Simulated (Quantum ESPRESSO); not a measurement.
# puckered GeSe, 1 layer: a series in strain along the first axis, part 3 of 7

What law, if any, do the results for puckered GeSe, 1 layer follow against strain along the first axis?

Quantum ESPRESSO 7.5; plane-wave DFT, PBE, GBRV ultrasoft pseudopotentials.

So far. Step 2 (Variable-cell relaxation of the reference):  The last row is no step: it is a fresh SCF in the final cell with a new plane-wave basis, -0 meV from the row before. Step 3 (Relaxing the ions, -4 %): The relaxation lowers the energy by 5 meV an atom.

## Step 4: SCF with pw.x, -4 %

The self-consistent run of this member.

m0.scf.in reads:

```
&control
  prefix = 'm0.scf'
  outdir = './out'
  pseudo_dir = './pseudo'
  calculation = 'scf'
  tprnfor = .true.
/
&system
  ibrav = 0
  nat = 4
  ntyp = 2
  ecutwfc = 40
  ecutrho = 200
  occupations = 'smearing'
  smearing = 'fd'
  degauss = 0.002
  nbnd = 24
/
&electrons
  conv_thr = 1e-09
  mixing_beta = 0.4
  electron_maxstep = 120
  mixing_mode = 'plain'
/
ATOMIC_SPECIES
  Ge  72.6300  ge_pbe_v1.4.uspp.F.UPF
  Se  78.9710  se_pbe_v1.uspp.F.UPF
CELL_PARAMETERS angstrom
  4.11531745056000 0.00000000000000 0.00000000000000
  0.00000000000000 3.97134364500000 0.00000000000000
  0.00000000000000 0.00000000000000 17.59600000000000
ATOMIC_POSITIONS crystal
  Ge  0.033395977500 0.000000000000 0.432327530200
  Se  0.466604022500 0.500000000000 0.424135157700
  Se  0.966604022500 0.000000000000 0.575864842300
  Ge  0.533395977500 0.500000000000 0.567672469800
K_POINTS automatic
  8 8 1 0 0 0
```

On the command line:

```sh
> OMP_NUM_THREADS=1 mpirun -n 4 pw.x -nk 4 -in m0.scf.in > m0.scf.out
```

The program printed:

```text
[banner, memory and clock lines left out]
Program PWSCF v.7.5 starts
[citation notice left out]

[...]
Message from routine setup:
[...]
bravais-lattice index     =            0
     lattice parameter (alat)  =       7.7768  a.u.
     unit-cell volume          =    1940.6685 (a.u.)^3
     number of atoms/cell      =            4
     number of atomic types    =            2
     number of electrons       =        40.00
     number of Kohn-Sham states=           24
     kinetic-energy cutoff     =      40.0000  Ry
     charge density cutoff     =     200.0000  Ry
     scf convergence threshold =      1.0E-09
     mixing beta               =       0.4000
     number of iterations used =            8  plain     mixing
     Exchange-correlation= SLA  PW   PBE  PBE
                           (   1   4   3   4   0   0   0)

[...]
PseudoPot. # 1 for Ge read from file:
     ./pseudo/ge_pbe_v1.4.uspp.F.UPF
     Pseudo is Ultrasoft + core correction, Zval = 14.0
     Generated by new atomic code, or converted to UPF format
     Using radial grid of  873 points,  6 beta functions with:
                l(1) =   0
                l(2) =   0
                l(3) =   1
                l(4) =   1
                l(5) =   2
                l(6) =   2
     Q(r) pseudized with  8 coefficients,  rinner =    1.400   1.400   1.400
                                                       1.400   1.400

     PseudoPot. # 2 for Se read from file:
     ./pseudo/se_pbe_v1.uspp.F.UPF
     Pseudo is Ultrasoft + core correction, Zval =  6.0
     Generated by new atomic code, or converted to UPF format
     Using radial grid of  877 points,  6 beta functions with:
                l(1) =   0
                l(2) =   0
                l(3) =   1
                l(4) =   1
                l(5) =   2
                l(6) =   2
     Q(r) pseudized with  8 coefficients,  rinner =    1.300   1.300   1.300
                                                       1.300   1.300

     atomic species   valence    mass     pseudopotential
     Ge               14.00    72.63000     Ge( 1.00)
     Se                6.00    78.97100     Se( 1.00)

      4 Sym. Ops. (no inversion) found ( 2 have fractional translation)

[...]
number of k points=    25  Fermi-Dirac smearing, width (Ry)=  0.0020
[...]
Dense  grid:    92687 G-vectors     FFT dimensions: (  36,  36, 150)

     Smooth grid:    66321 G-vectors     FFT dimensions: (  32,  32, 135)

     Initial potential from superposition of free atoms

     starting charge      39.9981, renormalised to      40.0000

     negative rho (up, down):  2.860E-04 0.000E+00
     Starting wfcs are   26 randomized atomic wfcs

     per-process dynamical memory:    83.3 Mb

     Self-consistent Calculation

     iteration #  1     ecut=    40.00 Ry     beta= 0.40
     Davidson diagonalization with overlap
     ethr =  1.00E-02,  avg # of iterations =  2.3

     Threshold (ethr) on eigenvalues was too large:
     Diagonalizing with lowered threshold

     Davidson diagonalization with overlap
     ethr =  1.84E-04,  avg # of iterations =  3.1

     negative rho (up, down):  2.517E-04 0.000E+00

     total energy              =    -514.55111363 Ry
     estimated scf accuracy    <       0.07152420 Ry

     iteration #  2     ecut=    40.00 Ry     beta= 0.40
[...]
negative rho (up, down):  2.670E-04 0.000E+00

[...]
total energy              =    -514.56238889 Ry
     estimated scf accuracy    <       0.00778348 Ry

     iteration #  3     ecut=    40.00 Ry     beta= 0.40
[...]
negative rho (up, down):  3.353E-04 0.000E+00

[...]
total energy              =    -514.56254020 Ry
     estimated scf accuracy    <       0.00223992 Ry

     iteration #  4     ecut=    40.00 Ry     beta= 0.40
[...]
negative rho (up, down):  3.357E-04 0.000E+00

[...]
total energy              =    -514.56268431 Ry
     estimated scf accuracy    <       0.00006546 Ry

     iteration #  5     ecut=    40.00 Ry     beta= 0.40
[...]
negative rho (up, down):  3.370E-04 0.000E+00

[...]
total energy              =    -514.56273432 Ry
     estimated scf accuracy    <       0.00000981 Ry

     iteration #  6     ecut=    40.00 Ry     beta= 0.40
[...]
negative rho (up, down):  3.400E-04 0.000E+00

[...]
total energy              =    -514.56273617 Ry
     estimated scf accuracy    <       0.00000052 Ry

     iteration #  7     ecut=    40.00 Ry     beta= 0.40
[...]
negative rho (up, down):  3.426E-04 0.000E+00

[...]
total energy              =    -514.56273645 Ry
     estimated scf accuracy    <       0.00000011 Ry

     iteration #  8     ecut=    40.00 Ry     beta= 0.40
[...]
negative rho (up, down):  3.447E-04 0.000E+00

[...]
total energy              =    -514.56273648 Ry
     estimated scf accuracy    <          6.8E-09 Ry

     iteration #  9     ecut=    40.00 Ry     beta= 0.40
[...]
negative rho (up, down):  3.462E-04 0.000E+00

[...]
total energy              =    -514.56273649 Ry
     estimated scf accuracy    <          1.2E-09 Ry

     iteration # 10     ecut=    40.00 Ry     beta= 0.40
[...]
negative rho (up, down):  3.486E-04 0.000E+00

[...]
End of self-consistent calculation

          k = 0.0000 0.0000 0.0000 (  8291 PWs)   bands (ev):

   -25.2785 -25.2744 -25.2710 -25.2700 -25.2667 -25.2584 -25.2528 -25.2499
   -25.2474 -25.2431 -14.9049 -13.5236  -7.8634  -6.7034  -4.5108  -4.1520
    -4.0816  -2.6744  -2.6257  -1.5969   0.9484   2.3164   3.1207   3.2161

          k = 0.0000 0.1295 0.0000 (  8299 PWs)   bands (ev):

   -25.2777 -25.2748 -25.2713 -25.2694 -25.2663 -25.2586 -25.2529 -25.2493
   -25.2479 -25.2430 -14.8068 -13.4829  -8.1550  -6.9659  -4.6014  -4.1028
    -3.8449  -2.6902  -2.1910  -1.6344   0.9303   2.7073   2.7271   3.0686

[...]
the Fermi energy is    -0.0331 ev

!    total energy              =    -514.56273648 Ry
     estimated scf accuracy    <          1.1E-10 Ry
     smearing contrib. (-TS)   =      -0.00000000 Ry
     internal energy E=F+TS    =    -514.56273648 Ry

     The total energy is F=E-TS. E is the sum of the following terms:
     one-electron contribution =   -1319.18622676 Ry
     hartree contribution      =     679.53337152 Ry
     xc contribution           =    -175.80495219 Ry
     ewald contribution        =     300.89507095 Ry

     convergence has been achieved in  10 iterations

     negative rho (up, down):  3.486E-04 0.000E+00

     Forces acting on atoms (cartesian axes, Ry/au):

     atom    1 type  1   force =    -0.00007448    0.00000000   -0.00003143
     atom    2 type  2   force =     0.00007448    0.00000000   -0.00006658
     atom    3 type  2   force =     0.00007448    0.00000000    0.00006658
     atom    4 type  1   force =    -0.00007448    0.00000000    0.00003143

     Total force =     0.000182     Total SCF correction =     0.000055
     SCF correction compared to forces is large: reduce conv_thr to get better values

[...]
```

Run time: 24 s. Hardware: 4 MPI ranks of Arm Neoverse V2, shared host; peak memory 0.51 GiB.

This step gave:

* free energy: -7000.9827 eV
* Fermi energy: -0.0331 eV
* valence top, on the run's zero: -0.5895 eV
* conduction bottom, on the run's zero: 0.5122 eV
* gap by band count: 1.102 eV

## Step 5: Potential by pp.x, -4 %

plot_num = 11 writes the bare and Hartree potential, from which vacuum levels or, in a crystal, the mean potential are read.

m0.pot.in reads:

```
&inputpp
  prefix = 'm0.scf'
  outdir = './out'
  filplot = 'm0.pot.dat'
  plot_num = 11
/
```

On the command line:

```sh
> OMP_NUM_THREADS=1 mpirun -n 4 pp.x -in m0.pot.in > m0.pot.out
```

The program printed:

```text
[banner, memory and clock lines left out]
Program POST-PROC v.7.5 starts

          URL

     ./out/m0.scf.save/

     IMPORTANT: XC functional enforced from input :
     Exchange-correlation= PBE
                           (   1   4   3   4   0   0   0)
     Any further DFT definition will be discarded
     Please, verify this is what you really want

     negative rho (up, down):  3.486E-04 0.000E+00

     Calling punch_plot, plot_num =  11
     Writing data to file  m0.pot.dat
     Message from routine chdens:
     namelist plot not found or invalid, exiting
```

Elapsed: 0.97 s, on 4 MPI ranks; peak memory 0.11 GiB; 3.5 s of CPU time.

Numbers from this step:

- slope of the potential above: 6.90e-5 eV/Å
- upper vacuum line continued to the top atoms, over the valence top: 4.373 eV
- slope of the potential below: -5.72e-5 eV/Å
- lower vacuum line continued to the bottom atoms, over the valence top: 4.373 eV
- vacuum level at the upper face over the valence top of the mesh: 4.374 eV
- vacuum level at the lower face over the valence top of the mesh: 4.374 eV

Electrostatic potential energy of an electron; zero at the highest filled level of the SCF mesh. The potential energy, planar mean by z:

```tsv
z (Å)	potential energy, planar mean (eV)
0	4.37
1	4.37
2	4.37
3	4.37
4	4.37
5	4.34
6	3.73
7	-7.29
8	-8.42
9	0.780
10	-14.7
11	0.614
12	4.18
13	4.36
14	4.37
15	4.37
16	4.37
17	4.37
```

(Part 3 of 7 ends here.)

[Logs are printed without paths, hosts, clocks, repeated set-up lines and the standing remarks that a program may print on its own settings, such as how far it seeks lower states.]

[Hosts, paths, dates, database ids (printed as entryN), source tags and the programs' standing remarks are cut or masked in the printed files.]

[Maps of the electrostatic potential energy from the unnamed code leave out the sawtooth potential of an applied field or a dipole correction, so their vacuum need not be flat; planar profiles and work functions include it.]
